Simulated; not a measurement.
# C on Cu(110): change of the work function, part 3 of 4

Wanted: Δφ(θ) for C/Cu(110), starting from the hollow site.

Plane-wave DFT, PBE, built-in PAW.

So far, work function, upper face (eV): step 2 (the clean slab) 4.43; step 3 (37 atoms, coverage 0.111 ML, cell 3x3) 4.62.

### Step 4. Adsorbate added, k-mesh 6×6×1, coverage 0.25 ML

System of this step: Cu16C (C/Cu(110)). The cell holds 17 atoms: 16 Cu and 1 C. Its edges and angles: a = 7.220 Å, b = 5.105 Å, c = 22.395 Å, α = 90.0°, β = 90.0°, γ = 90.0°. Vacuum lies along c.

Another coverage, to see how the dipoles act on each other as their distance changes.

input.yaml reads:

```yaml
crystal:
  lattice:
    - [7.22, 0.0, 0.0]
    - [0.0, 5.1053109602, 0.0]
    - [0.0, 0.0, 22.3950408482]
  atoms:
    - { symbol: Cu, position: [0.25, 0.25, 0.4018746856] }
    - { symbol: Cu, position: [0.0, 0.0, 0.45886622] }
    - { symbol: Cu, position: [0.25, 0.25, 0.5192531579] }
    - { symbol: Cu, position: [0.0, 0.0, 0.5713336687] }
    - { symbol: Cu, position: [0.25, 0.75, 0.4018746856] }
    - { symbol: Cu, position: [0.0, 0.5, 0.45886622] }
    - { symbol: Cu, position: [0.25, 0.75, 0.5192531579] }
    - { symbol: Cu, position: [0.0, 0.5, 0.5713336687] }
    - { symbol: Cu, position: [0.75, 0.25, 0.4018746856] }
    - { symbol: Cu, position: [0.5, 0.0, 0.45886622] }
    - { symbol: Cu, position: [0.75, 0.25, 0.5192531579] }
    - { symbol: Cu, position: [0.5, 0.0, 0.5713336687] }
    - { symbol: Cu, position: [0.75, 0.75, 0.4018746856] }
    - { symbol: Cu, position: [0.5, 0.5, 0.45886622] }
    - { symbol: Cu, position: [0.75, 0.75, 0.5192531579] }
    - { symbol: Cu, position: [0.5, 0.5, 0.5713336687] }
    - { symbol: C, position: [0.25, 0.25, 0.5981253144] }
kpoints:
  mp_grid: { grid: [6, 6, 1] }
hamiltonian:
  xc: pbe
scf:
  occupations: { method: fermi_dirac, width: 0.1 }
  convergence: { dr2_threshold: 1.0e-08 }
efield:
  axis: 3
  dipole_correction: true
  ramp_position: 0.97
  ramp_width: 0.06
relax:
  f_tol: 0.02
  max_steps: 60
  constraints: [{ sites: [0, 1, 4, 5, 8, 9, 12, 13] }]
output:
  dos: { projected: true, e_range: [-8, 4] }
  write_potential: true
  write_density: true
  volumetric_format: npy
  elf: true
```

The run is started by

```bash
> dft run input.yaml --threads 8 --pin off --max-ram 16384MiB --backend cpu --events-out ev --progress --plain --runs-dir out
```

Numbers of over 12 decimals in the logs are rounded to 6 here.

The program printed:

```text
[...]
Crystal: 17 atoms, lattice volume = 825.489 Å³
Basis set: ecut = 420 eV, 16131 PW (Γ), exchange–correlation on 100×72×300 points (8 copies of the dense FFT grid, shifted against one another)
Bands: 185, of which v1, the nominal top of the filled ones, is band 154 counted from 1 (153 counted from 0)
Symmetry: 4 space group operations
[...]
k-points: 16 of 36
[...]
SCF iter   1: F=—  HF=-106243.464936 eV  |F-HF|=—  |Δ(HF+E_count)|=         —  Δρ=2.33e-3  dr2=1.01e-1  ethr=1.77e-3  p=-0.148 e·Å  D=-3.24e-2 V/Å  ΔV_dip=0.73 eV  dr2_dipole=3.74e-3  V_vac-E_F(+/−)=4.97/4.24 eV  ⟨swp⟩=10.2  Hψ=14652  notcnv=0  defer=123
[...]
SCF iter  13: F=-106243.472412 eV  HF=-106243.472412 eV  |F-HF|=2.94e-8  |Δ(HF+E_count)|=   5.32e-8  Δρ=6.94e-7  dr2=2.89e-9  ethr=3.25e-12  p=-0.151 e·Å  D=-3.32e-2 V/Å  ΔV_dip=0.74 eV  dr2_dipole=1.01e-10  V_vac-E_F(+/−)=4.95/4.21 eV  ⟨swp⟩=18.1  Hψ=22085  notcnv=0
SCF 1 converged in 13 iterations: F = -106243.472412 eV  dr2 = 2.89e-9
[...]
relax step   1: F+E_penalty+E_count = -106243.47241161 eV  Δ(F+E_penalty+E_count) = +0.000e0 eV  max|allowed force component| = 2.286e0 eV/Å  Δτ_max = 0.0000 Å  (13 SCF iters, accepted)
[...]
SCF iter  12: F=-106243.757645 eV  HF=-106243.757645 eV  |F-HF|=3.57e-8  |Δ(HF+E_count)|=   9.67e-8  Δρ=7.20e-7  dr2=2.88e-9  ethr=3.25e-12  p=-0.149 e·Å  D=-3.27e-2 V/Å  ΔV_dip=0.73 eV  dr2_dipole=3.22e-11  V_vac-E_F(+/−)=4.92/4.19 eV  ⟨swp⟩=14.6  Hψ=20474  notcnv=0
SCF 2 converged in 12 iterations: F = -106243.757645 eV  dr2 = 2.88e-9
relax step   2: F+E_penalty+E_count = -106243.75764516 eV  Δ(F+E_penalty+E_count) = -2.852e-1 eV  max|allowed force component| = 1.837e0 eV/Å  Δτ_max = 0.0885 Å  (12 SCF iters, accepted)
SCF iter   1: F=—  HF=-106244.558432 eV  |F-HF|=—  |Δ(HF+E_count)|=         —  Δρ=1.38e-2  dr2=1.10e0  ethr=2.85e-3  p=-0.149 e·Å  D=-3.27e-2 V/Å  ΔV_dip=0.73 eV  dr2_dipole=2.77e-3  V_vac-E_F(+/−)=4.91/4.17 eV  ⟨swp⟩=5.1  Hψ=6842  notcnv=0  defer=190
[...]
SCF iter  14: F=-106244.267166 eV  HF=-106244.267166 eV  |F-HF|=1.14e-8  |Δ(HF+E_count)|=   5.59e-8  Δρ=6.96e-7  dr2=3.55e-9  ethr=3.25e-12  p=-0.147 e·Å  D=-3.23e-2 V/Å  ΔV_dip=0.72 eV  dr2_dipole=3.93e-11  V_vac-E_F(+/−)=4.88/4.16 eV  ⟨swp⟩=14.2  Hψ=20903  notcnv=0
SCF 3 converged in 14 iterations: F = -106244.267166 eV  dr2 = 3.55e-9
relax step   3: F+E_penalty+E_count = -106244.26716626 eV  Δ(F+E_penalty+E_count) = -5.095e-1 eV  max|allowed force component| = 2.452e-1 eV/Å  Δτ_max = 0.1943 Å  (14 SCF iters, accepted)
[...]
relax step   4: F+E_penalty+E_count = -106244.27356313 eV  Δ(F+E_penalty+E_count) = -6.397e-3 eV  max|allowed force component| = 5.071e-1 eV/Å  Δτ_max = 0.2000 Å  (14 SCF iters, accepted)
[...]
relax step   5: F+E_penalty+E_count = -106244.32658493 eV  Δ(F+E_penalty+E_count) = -5.302e-2 eV  max|allowed force component| = 3.843e-2 eV/Å  Δτ_max = 0.0978 Å  (12 SCF iters, accepted)
[...]
relax step   6: F+E_penalty+E_count = -106244.32682261 eV  Δ(F+E_penalty+E_count) = -2.377e-4 eV  max|allowed force component| = 2.782e-2 eV/Å  Δτ_max = 0.0178 Å  (10 SCF iters, accepted)
SCF iter   1: F=—  HF=-106244.328029 eV  |F-HF|=—  |Δ(HF+E_count)|=         —  Δρ=5.12e-4  dr2=1.09e-3  ethr=3.53e-6  p=-0.147 e·Å  D=-3.23e-2 V/Å  ΔV_dip=0.72 eV  dr2_dipole=2.85e-7  V_vac-E_F(+/−)=4.88/4.16 eV  ⟨swp⟩=2.8  Hψ=5310  notcnv=0  defer=274
[...]
SCF iter   9: F=-106244.327256 eV  HF=-106244.327256 eV  |F-HF|=3.47e-8  |Δ(HF+E_count)|=   1.44e-7  Δρ=6.88e-7  dr2=3.38e-9  ethr=3.25e-12  p=-0.147 e·Å  D=-3.23e-2 V/Å  ΔV_dip=0.72 eV  dr2_dipole=4.06e-11  V_vac-E_F(+/−)=4.88/4.16 eV  ⟨swp⟩=10.7  Hψ=21447  notcnv=0
SCF 7 converged in 9 iterations: F = -106244.327256 eV  dr2 = 3.38e-9
relax step   7: F+E_penalty+E_count = -106244.32725571 eV  Δ(F+E_penalty+E_count) = -4.331e-4 eV  max|allowed force component| = 2.300e-3 eV/Å  Δτ_max = 0.0077 Å  (9 SCF iters, accepted)
[...]
SCF converged after 9 iterations
Free energy (F): -106244.327256 eV
[...]
Internal energy: -106244.131470 eV  (E = F + TS)
E sigma→0 (E₀):  -106244.229363 eV
Entropy (-TS):   -0.195786 eV (-11.517 meV/atom)
Fermi energy:    0.515196 eV
Dipole field:    D = -0.032268 V/Å  (p = -0.147205 e·Å, saw-weighted, corrected)
Work function:   Φ+ = 4.8797 eV   Φ− = 4.1571 eV
[...]
--- Forces (eV/Å), atoms counted from 1 ---
  atom   1  Cu     0.00000000     0.00000000    -0.31965109
  atom   2  Cu    -0.61454023    -0.15345586    -0.28175215
  atom   3  Cu     0.00000000     0.00000000     0.00229998
  atom   4  Cu     0.00049773     0.00030524     0.00074059
  atom   5  Cu     0.00000000     0.00000000     0.24280406
  atom   6  Cu    -0.61454023     0.15345586    -0.28175215
  atom   7  Cu     0.00000000     0.00000000     0.00044663
  atom   8  Cu     0.00049773    -0.00030524     0.00074059
  atom   9  Cu     0.00000000     0.00000000     0.63713534
  atom  10  Cu     0.61454023    -0.15345586    -0.28175215
  atom  11  Cu     0.00000000     0.00000000     0.00012275
  atom  12  Cu    -0.00049773     0.00030524     0.00074059
  atom  13  Cu     0.00000000     0.00000000     0.56074199
  atom  14  Cu     0.61454023     0.15345586    -0.28175215
  atom  15  Cu     0.00000000     0.00000000     0.00031163
  atom  16  Cu    -0.00049773    -0.00030524     0.00074059
  atom  17  C      0.00000000     0.00000000    -0.00020961
  max |Σ_I F_I| component: 4.46e-5 eV/Å
--- Band table (eV; the first three rows and the last of 16) ---
  k-point 0: bands = [... 150 lower, -0.5570, -0.0639, 0.0523, 0.3977, 0.7834, 0.9006, 1.0720, 1.6128, ... 27 higher]
  k-point 1: bands = [... 150 lower, -0.3656, -0.3336, -0.2889, 0.1746, 0.3411, 0.9188, 1.4251, 1.6281, ... 27 higher]
  k-point 2: bands = [... 150 lower, -0.5787, -0.3896, -0.3516, 0.1398, 0.3783, 0.6905, 1.2806, 1.3806, ... 27 higher]
  k-point 15: bands = [... 150 lower, -0.6960, -0.4382, -0.0667, 0.7698, 0.8764, 1.5789, 1.9958, 2.0342, ... 27 higher]
--- Relaxed structure (7 steps of the walk, 7 accepted, 0 SCFs on fresh bases) ---
  F+E_penalty+E_count = -106244.32725571 eV   max|allowed force component| = 2.300e-3 eV/Å
  atoms:
    - { symbol: Cu, position: [0.25, 0.25, 0.4018746856] }
    - { symbol: Cu, position: [0.0, 0.0, 0.45886622] }
    - { symbol: Cu, position: [0.25, 0.25, 0.506112] }
    - { symbol: Cu, position: [0.037604, 0.00513242, 0.575758] }
    - { symbol: Cu, position: [0.25, 0.75, 0.4018746856] }
    - { symbol: Cu, position: [0.0, 0.5, 0.45886622] }
    - { symbol: Cu, position: [0.25, 0.75, 0.512036] }
    - { symbol: Cu, position: [0.037604, 0.494868, 0.575758] }
    - { symbol: Cu, position: [0.750000, 0.25, 0.4018746856] }
    - { symbol: Cu, position: [0.5, 0.0, 0.45886622] }
    - { symbol: Cu, position: [0.750000, 0.25, 0.525298] }
    - { symbol: Cu, position: [0.462396, 0.00513242, 0.575758] }
    - { symbol: Cu, position: [0.750000, 0.75, 0.4018746856] }
    - { symbol: Cu, position: [0.5, 0.5, 0.45886622] }
    - { symbol: Cu, position: [0.750000, 0.75, 0.529385] }
    - { symbol: Cu, position: [0.462396, 0.494868, 0.575758] }
    - { symbol: C, position: [0.25, 0.25, 0.592397] }
```

Run time: 2.5 min. Hardware: 8 threads of Intel Xeon 6975P-C (Granite Rapids), shared host; peak memory 6.6 GiB; 18 min of CPU time.

Step by step:

```csv
step,energy less that of the first step (eV),largest force component (eV/Å)
1,0.0000,2.2859
2,-0.2852,1.8374
3,-0.7948,0.2452
4,-0.8012,0.5071
5,-0.8542,0.0384
6,-0.8544,0.0278
7,-0.8548,0.0023
```

Forces are held to the 4 operations that the run works with; a distortion that breaks them can't arise in this run.

The atoms that moved most (Å):

```csv
atom,dx,dy,dz,length
Cu3,0.000,0.000,-0.294,0.294
Cu4,0.272,0.026,0.099,0.290
Cu8,0.272,-0.026,0.099,0.290
Cu12,-0.272,0.026,0.099,0.290
Cu16,-0.272,-0.026,0.099,0.290
Cu15,0.000,0.000,0.227,0.227
Cu7,0.000,0.000,-0.162,0.162
Cu11,0.000,0.000,0.135,0.135
```

The relaxed structure:

```cif
data_structure
_symmetry_space_group_name_H-M 'P 1'
_symmetry_Int_Tables_number 1
_cell_length_a 7.2200
_cell_length_b 5.1053
_cell_length_c 22.3950
_cell_angle_alpha 90.000
_cell_angle_beta 90.000
_cell_angle_gamma 90.000
_cell_volume 825.49
loop_
_atom_site_label
_atom_site_type_symbol
_atom_site_fract_x
_atom_site_fract_y
_atom_site_fract_z
_atom_site_occupancy
Cu1 Cu 0.25000 0.25000 0.40187 1
Cu2 Cu 0.00000 0.00000 0.45887 1
Cu3 Cu 0.25000 0.25000 0.50611 1
Cu4 Cu 0.03760 0.00513 0.57576 1
Cu5 Cu 0.25000 0.75000 0.40187 1
Cu6 Cu 0.00000 0.50000 0.45887 1
Cu7 Cu 0.25000 0.75000 0.51204 1
Cu8 Cu 0.03760 0.49487 0.57576 1
Cu9 Cu 0.75000 0.25000 0.40187 1
Cu10 Cu 0.50000 0.00000 0.45887 1
Cu11 Cu 0.75000 0.25000 0.52530 1
Cu12 Cu 0.46240 0.00513 0.57576 1
Cu13 Cu 0.75000 0.75000 0.40187 1
Cu14 Cu 0.50000 0.50000 0.45887 1
Cu15 Cu 0.75000 0.75000 0.52939 1
Cu16 Cu 0.46240 0.49487 0.57576 1
C17 C 0.25000 0.25000 0.59240 1
```

This step gave:

| Property | Result |
| --- | --- |
| energy at zero smearing | -106244.2294 eV |
| work function, upper face | 4.880 eV |
| work function, lower face | 4.157 eV |
| dipole along the normal | -0.1472 e·Å |
| step between the vacuum levels | 0.7226 eV |

The density of states has structure finer than the step of the table below, so its rows give means over 0.25 eV, whole bins alone (the curve runs from -8 to 1.98 eV). Peaks (eV: height): -3.040: 77.4, -2.950: 86.5, -2.230: 85.9, -2.050: 75.4, -1.980: 78.7, -1.830: 88.1, -1.680: 93.2.

The density of states by energy, zero at the Fermi level; means over each step:

```csv
energy (eV),density of states (states/eV a cell)
-7.75,1.91
-7.50,2.20
-7.25,1.84
-7.00,2.29
-6.75,1.67
-6.50,2.46
-6.25,2.58
-6.00,2.53
-5.75,6.83
-5.50,6.61
-5.25,8.68
-5.00,9.03
-4.75,9.43
-4.50,13.4
-4.25,21.1
-4.00,25.2
-3.75,29.1
-3.50,34.0
-3.25,45.9
-3.00,66.4
-2.75,52.3
-2.50,52.4
-2.25,68.2
-2.00,68.9
-1.75,83.7
-1.50,48.4
-1.25,8.53
-1.00,8.20
-0.75,8.31
-0.50,5.32
-0.25,5.50
0.00,6.69
0.25,6.35
0.50,5.37
0.75,7.07
1.00,7.14
1.25,4.92
1.50,6.05
1.75,4.68
```

Projected DOS per atom over height of the atomic layer and energy from the Fermi level. Layers: Cu4 Cu4 Cu3 Cu Cu4C from below.

Values in states/eV, 22 rows by 5 columns, each cell a mean:
```
0.23 0.16 0.18 0.17 0.21
0.22 0.17 0.15 0.10 0.26
0.33 0.25 0.23 0.15 0.36
0.28 0.28 0.20 0.09 0.40
0.26 0.26 0.34 0.17 0.38
0.28 0.26 0.24 0.23 0.45
0.49 0.43 0.46 0.50 0.53
3.82 2.23 1.59 1.95 0.76
6.19 3.71 4.27 6.03 3.21
4.31 3.40 3.03 4.79 3.85
3.35 3.38 2.73 3.96 3.75
2.32 3.60 2.65 2.53 2.38
1.08 2.55 1.99 1.50 1.86
0.70 1.65 2.30 0.84 0.99
0.43 0.81 1.45 0.48 0.48
0.29 0.51 1.02 0.23 0.45
0.18 0.25 0.61 0.26 0.54
0.09 0.19 0.29 0.11 0.37
0.07 0.20 0.19 0.11 0.14
0.05 0.16 0.17 0.14 0.09
0.07 0.19 0.19 0.10 0.06
0.05 0.15 0.12 0.08 0.03
```
Columns: height of the atomic layer (Å) from 9 to 13.0 (not evenly spaced); rows upwards: energy from the Fermi level (eV) from -7.96 to 1.95.

Valence density in the ca plane at fractional y = 0.250, with atoms of Cu and C within 0.2 Å of it. It is the smooth field of the valence electrons, not physical close to the nuclei.

Values in e/Å³, 10 rows by 16 columns, each cell a mean:
```
 0  0  0  0  0  0  0  0  0  0  0  0  0  0  0  0
 0  0  0  2  4  0  4  2  0  0  0  0  0  0  0  0
 0  0  0  9 17  0 19  8  0  0  0  0  0  0  0  0
 0  0  0  1  1  0  1  1  0  0  0  0  0  0  0  0
 0  0  0  0  0  0  0  0  0  0  0  0  0  0  0  0
 0  0  0  0  0  0  0  0  0  0  0  0  0  0  0  0
 0  0  0  2  3  1  5  1  1  0  0  0  0  0  0  0
 0  0  0  9 18  1 25  1  1  0  0  0  0  0  0  0
 0  0  0  1  1  0  2  0  1  0  0  0  0  0  0  0
 0  0  0  0  0  0  0  0  0  0  0  0  0  0  0  0
```
Columns run along c (16.0 Å, from fractional 0.23 to 0.94 of the cell), rows up along a (7.2 Å). Atoms in or near the plane, at fractional coordinates: Cu at (0.40, 0.25), Cu at (0.51, 0.25), Cu at (0.40, 0.75), Cu at (0.53, 0.75), C at (0.59, 0.25).

ELF in the ca plane at fractional y = 0.250, with atoms of Cu and C within 0.2 Å of it. It is the smooth field of the valence electrons, not physical close to the nuclei.

Ten even steps from '0' (0.00) to '9' (0.84), each cell a mean:
```
00000000112333222222222222100000000000000000
00000001111223332212233221100000000000000000
00000001112222322222222211000000000000000000
00000011124632221355212210000000000000000000
00000011137952222498312110000000000000000000
00000011124632221355212210000000000000000000
00000001112222322222222211000000000000000000
00000001111223332222233221100000000000000000
00000000112333222222222222100000000000000000
00000000122332222222222222110000000000000000
00000001112233332222223343210000000000000000
00000001111223332222346776420000000000000000
00000001113322222332478998631000000000000000
00000001126842224862473489731000000000000000
00000001126842224862473489731000000000000000
00000001113322222322478998631000000000000000
00000001111223332212346776420000000000000000
00000001112233332222223343210000000000000000
00000000122332222222222222110000000000000000
```
Columns run along c (16.0 Å, from fractional 0.23 to 0.94 of the cell), rows up along a (7.2 Å). Atoms in or near the plane, at fractional coordinates: Cu at (0.40, 0.25), Cu at (0.51, 0.25), Cu at (0.40, 0.75), Cu at (0.53, 0.75), C at (0.59, 0.25).

Electrostatic potential energy in the ca plane at fractional y = 0.250, with atoms of Cu and C within 0.2 Å of it. With pseudopotentials it is smooth inside the atoms' cores, unlike the true potential.

Ten even steps from '0' (-49 eV) to '9' (5 eV), each cell a mean:
```
99999999999999999999999999999999999999999999
99999999999899999988999999999999999999999999
99999999985468998755799999999999999999999999
99999999840026997200389999999999999999999999
99999999830005896100279999999999999999999999
99999999840027997200389999999999999999999999
99999999985568998755799999999999999999999999
99999999999899999988999999999999999999999999
99999999999999999999999999999999999999999999
99999999999999899999988999999999999999999999
99999999999999999999988999999999999999999999
99999999987789988778988899999999999999999999
99999999862247874126874579999999999999999999
99999999830016850003740048999999999999999999
99999999830016850003740048999999999999999999
99999999862147874126874479999999999999999999
99999999988789988788988899999999999999999999
99999999999999999999988999999999999999999999
99999999999999889999988999999999999999999999
```
Columns run along c (16.0 Å, from fractional 0.23 to 0.94 of the cell; values clipped at the 3rd and 97th percentile), rows up along a (7.2 Å). Atoms in or near the plane, at fractional coordinates: Cu at (0.40, 0.25), Cu at (0.51, 0.25), Cu at (0.40, 0.75), Cu at (0.53, 0.75), C at (0.59, 0.25).

The relaxation took 7 steps and lowered the energy by 0.85 eV; the largest force on the free atoms ends at 0.0023 eV/Å.

By hand: a sheet of dipoles makes a step −p/(ε₀A) in the electron's potential. With e/ε₀ = 180.95 V·Å, p = -0.1472 e·Å and A = 36.86 Å², that is −180.95 × (-0.1472) / 36.86 = +0.723 eV, and the two vacuum levels of the run differ by +0.723 eV.

The covered face has 4.88 eV, +0.45 eV against the clean one; the bare back face has moved by -0.27 eV, a measure of how thin the slab is.

### Step 5. The covered slab, k-mesh 6×6×1, coverage 0.5 ML

System of this step: Cu8C (C/Cu(110)). The cell holds 18 atoms: 16 Cu and 2 C. Its edges and angles: a = 7.220 Å, b = 5.105 Å, c = 22.395 Å, α = 90.0°, β = 90.0°, γ = 90.0°. Vacuum lies along c.

Another coverage, to see how the dipoles act on each other as their distance changes.

Edit input.yaml of step 4 so:

```diff
@@ -23,2 +23,3 @@
     - { symbol: C, position: [0.25, 0.25, 0.5981253144] }
+    - { symbol: C, position: [0.75, 0.25, 0.5981253144] }
 kpoints:
```

The program printed:

```text
[...]
Crystal: 18 atoms, lattice volume = 825.489 Å³
Basis set: ecut = 420 eV, 16131 PW (Γ), exchange–correlation on 100×72×300 points (8 copies of the dense FFT grid, shifted against one another)
Bands: 188, of which v1, the nominal top of the filled ones, is band 156 counted from 1 (155 counted from 0)
Symmetry: 8 space group operations
[...]
- { symbol: Cu, position: [0, 0.480952, 0.580443] }
[...]
- { symbol: Cu, position: [0.750000, 0.75, 0.4018746856] }
    - { symbol: Cu, position: [0.5, 0.5, 0.45886622] }
    - { symbol: Cu, position: [0.750000, 0.75, 0.524943] }
    - { symbol: Cu, position: [0.5, 0.480952, 0.580443] }
    - { symbol: C, position: [0.25, 0.25, 0.592190] }
    - { symbol: C, position: [0.750000, 0.25, 0.592190] }
[key lines of the parts left out:]
SCF converged after 11 iterations
Free energy (F): -106492.029971 eV
Fermi energy:    0.640349 eV
Dipole field:    D = -0.047578 V/Å  (p = -0.217046 e·Å, saw-weighted, corrected)
Work function:   Φ+ = 5.0729 eV   Φ− = 4.0074 eV
```

Elapsed: 1.9 min, on 8 threads; peak memory 6.7 GiB.

Step by step:

```csv
step,energy less that of the first step (eV),largest force component (eV/Å)
1,0.0000,2.2722
2,-0.4209,1.7466
3,-0.9733,0.1777
4,-0.9724,0.2153
5,-0.9801,0.0148
```

Relaxation step 4 was tried and not accepted.

The run keeps the 8 symmetry operations that it works with, so distortions that break them were not tested.

The atoms that moved most (Å):

```csv
atom,dx,dy,dz,length
Cu3,0.000,0.000,-0.227,0.227
Cu11,0.000,0.000,-0.227,0.227
Cu12,0.000,0.097,0.204,0.226
Cu4,0.000,0.097,0.204,0.226
Cu8,0.000,-0.097,0.204,0.226
Cu16,0.000,-0.097,0.204,0.226
C18,0.000,0.000,-0.133,0.133
C17,0.000,0.000,-0.133,0.133
```

Final coordinates:

```
Cu C
1.0
     7.22000    0.00000    0.00000
     0.00000    5.10531    0.00000
     0.00000    0.00000   22.39504
Cu C
16 2
Direct
  0.25000 0.25000 0.40187
  0.00000 0.00000 0.45887
  0.25000 0.25000 0.50910
  0.00000 0.01905 0.58044
  0.25000 0.75000 0.40187
  0.00000 0.50000 0.45887
  0.25000 0.75000 0.52494
  0.00000 0.48095 0.58044
  0.75000 0.25000 0.40187
  0.50000 0.00000 0.45887
  0.75000 0.25000 0.50910
  0.50000 0.01905 0.58044
  0.75000 0.75000 0.40187
  0.50000 0.50000 0.45887
  0.75000 0.75000 0.52494
  0.50000 0.48095 0.58044
  0.25000 0.25000 0.59219
  0.75000 0.25000 0.59219
```

(Continued in part 4 of 4.)

[Logs are printed without paths, hosts, clocks, repeated set-up lines and the standing remarks that a program may print on its own settings, such as how far it seeks lower states.]

[Hosts, paths, dates, database ids (printed as entryN), source tags and the programs' standing remarks are cut or masked in the printed files.]

[Maps of the electrostatic potential energy from the program leave out the sawtooth potential of an applied field or a dipole correction, so their vacuum need not be flat; planar profiles and work functions include it.]
